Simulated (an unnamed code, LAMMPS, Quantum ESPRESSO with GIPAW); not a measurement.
# Si8Ca4O20: predicting 17O, 43Ca and 29Si parameters site by site

The model is a silicate glass of 32 atoms, Si8Ca4O20, relaxed by DFT.

```
atom       surroundings    further  mean bond (Å)  bridge angle (°)
 Si1                 Q3  next 3 Si          1.631               157
 Si2                 Q3  next 3 Si          1.640               157
 Si3                 Q3  next 3 Si          1.652               130
 Si4                 Q2  next 2 Si          1.651               134
 Si5                 Q3  next 3 Si          1.642               138
 Si6                 Q3  next 3 Si          1.641               140
 Si7                 Q4  next 4 Si          1.647               139
 Si8                 Q3  next 3 Si          1.649               128
 Ca9              Ca[6]          -          2.354                 -
Ca10              Ca[6]          -          2.366                 -
Ca11              Ca[5]          -          2.378                 -
Ca12              Ca[5]          -          2.442                 -
 O13   bridging Si-O-Si          -          1.648               155
 O14   bridging Si-O-Si          -          1.649               135
 O15   bridging Si-O-Si  near 1 Ca          1.683               134
 O16   bridging Si-O-Si          -          1.650               133
 O17  non-bridging Si-O  near 2 Ca          1.603                 -
 O18   bridging Si-O-Si          -          1.644               145
 O19  non-bridging Si-O  near 3 Ca          1.612                 -
 O20   bridging Si-O-Si          -          1.628               142
 O21   bridging Si-O-Si          -          1.635               135
 O22   bridging Si-O-Si          -          1.670               124
 O23  non-bridging Si-O  near 2 Ca          1.598                 -
 O24  non-bridging Si-O  near 2 Ca          1.602                 -
 O25  non-bridging Si-O  near 2 Ca          1.613                 -
 O26   bridging Si-O-Si  near 2 Ca          1.695               126
 O27  non-bridging Si-O  near 2 Ca          1.598                 -
 O28  non-bridging Si-O  near 2 Ca          1.620                 -
 O29   bridging Si-O-Si  near 1 Ca          1.680               132
 O30  non-bridging Si-O  near 3 Ca          1.653                 -
 O31   bridging Si-O-Si          -          1.625               172
 O32   bridging Si-O-Si          -          1.651               153
```

Q: Estimate the NMR parameters of these atoms (PBE; GIPAW shieldings, PAW field gradients).

Shifts follow from reference lines fitted to measured solids with this functional and these files. 29Si: δ = (307.6 − σ) / 1.246, zero at TMS, fitted to 11 measured sites in Al2Si2O5(OH)4, Al2SiO5, BaSiO3, Li2Si2O5, LiAlSi2O6, Mg3Si4O10(OH)2, Na2Si2O5, SiO2 and SrLi2SiO4 and others, with a scatter of 1.4 ppm (standard error over the points kept). Those crystals were relaxed in atoms and cell by the unnamed code on the PAW set used for this model (soft_1). The σ that goes into the line is σ_iso plus the shape term of a spherical sample, 7.5 ppm here. No line is used for 43Ca: fewer than four measured compounds were at hand. The silicon line rests on four-coordinate oxides alone.

σ_iso holds no macroscopic shape term. C_Q is for 17O and 43Ca.

| atom | σ_iso (ppm) | span (ppm) | δ_iso (ppm) | C_Q (MHz) | η_Q |
| --- | --- | --- | --- | --- | --- |
| Si1 | 432.3 | 84.1 | -106.1 | - | - |
| Si2 | 435.2 | 80.1 | -108.4 | - | - |
| Si3 | 413.7 | 83.0 | -91.2 | - | - |
| Si4 | 410.6 | 75.6 | -88.7 | - | - |
| Si5 | 418.8 | 78.1 | -95.3 | - | - |
| Si6 | 422.0 | 39.0 | -97.8 | - | - |
| Si7 | 425.2 | 36.8 | -100.4 | - | - |
| Si8 | 410.0 | 75.5 | -88.2 | - | - |
| Ca9 | 1018 | 101 | - | -4.98 | 0.69 |
| Ca10 | 1031 | 99 | - | 3.69 | 0.81 |
| Ca11 | 1078 | 165 | - | 6.05 | 0.94 |
| Ca12 | 1099 | 118 | - | -4.64 | 0.48 |
| O13 | 196.6 | 85.5 | - | -6.37 | 0.08 |
| O14 | 192.7 | 71.6 | - | -6.24 | 0.27 |
| O15 | 175.5 | 46.4 | - | -5.44 | 0.58 |
| O16 | 188.9 | 69.8 | - | -6.05 | 0.34 |
| O17 | 111.4 | 117.2 | - | -3.97 | 0.20 |
| O18 | 199.1 | 78.9 | - | -6.31 | 0.17 |
| O19 | 119.7 | 54.4 | - | -3.19 | 1.00 |
| O20 | 205.8 | 80.5 | - | -5.96 | 0.25 |
| O21 | 183.7 | 55.8 | - | -5.58 | 0.25 |
| O22 | 178.6 | 52.2 | - | -5.89 | 0.40 |
| O23 | 103.7 | 73.4 | - | -3.03 | 0.11 |
| O24 | 113.4 | 119.1 | - | -3.22 | 0.77 |
| O25 | 99.5 | 99.9 | - | -3.39 | 0.74 |
| O26 | 163.5 | 25.7 | - | -4.86 | 0.45 |
| O27 | 80.0 | 113.5 | - | -3.21 | 0.25 |
| O28 | 77.5 | 101.1 | - | -3.50 | 0.35 |
| O29 | 171.3 | 29.3 | - | -5.76 | 0.19 |
| O30 | 137.5 | 54.4 | - | -3.65 | 0.27 |
| O31 | 205.8 | 92.7 | - | -6.71 | 0.10 |
| O32 | 209.1 | 98.5 | - | -6.76 | 0.21 |

Non-bridging oxygens have smaller couplings than bridging ones (mean P_Q 3.6 against 6.1 MHz), as their bonds to the modifiers are more ionic. The mean 29Si shift doesn't fall clearly at every step from Q2 to Q4 here (-9.2 and -2.6 ppm per bridge), as the usual order would have it; the classes hold few atoms. Over the 12 sites of class bridging Si-O-Si, σ_iso rises with the mean bridging angle, by 0.83 ppm for each degree (correlation +0.78). Over the 6 sites of class Q3, δ_iso falls with the mean bridging angle, by 0.64 ppm for each degree (correlation -0.99; few points, so a rough guide). A cell this small, quenched at 10 K/ps, samples local units but gives no reliable shares of them. Strain and the lack of motion tend to raise the couplings of tetrahedral and modifier sites above measured ones. In tests on four oxide crystals this set-up gave field gradients 4 to 9 % above those of a second PAW code at oxygen, and 6 % below at Al in corundum. Semilocal functionals place the empty d states of Ca too low, which deshields neighbouring O and F too much. The k mesh (2×2×2, shifted) is coarse and was not converged for this cell.

Measured cost of this study's runs, whether or not they are used above (PBE, CaSi2O5, 32 atoms, k-mesh 2×2×2), on shared hosts:

| program | run | cutoff | hardware | wall time |
| --- | --- | --- | --- | --- |
| unnamed code | SCF and fields at the nuclei | 420 eV | 4 threads of Arm Neoverse V1 | 17 s |

Each time is that of one step. Some steps read the files of earlier runs, which need not all be listed here.

[Logs are printed without paths, hosts, clocks, repeated set-up lines and the standing remarks that a program may print on its own settings, such as how far it seeks lower states.]

[Hosts, paths, dates, database ids (printed as entryN), source tags and the programs' standing remarks are cut or masked in the printed files.]

[Where a shifted k mesh is named, it is that of the shielding runs; field gradients and relaxations by the unnamed code can have run on the unshifted mesh.]

[This study's Quantum ESPRESSO runs used a patched development version (8.0dev).]
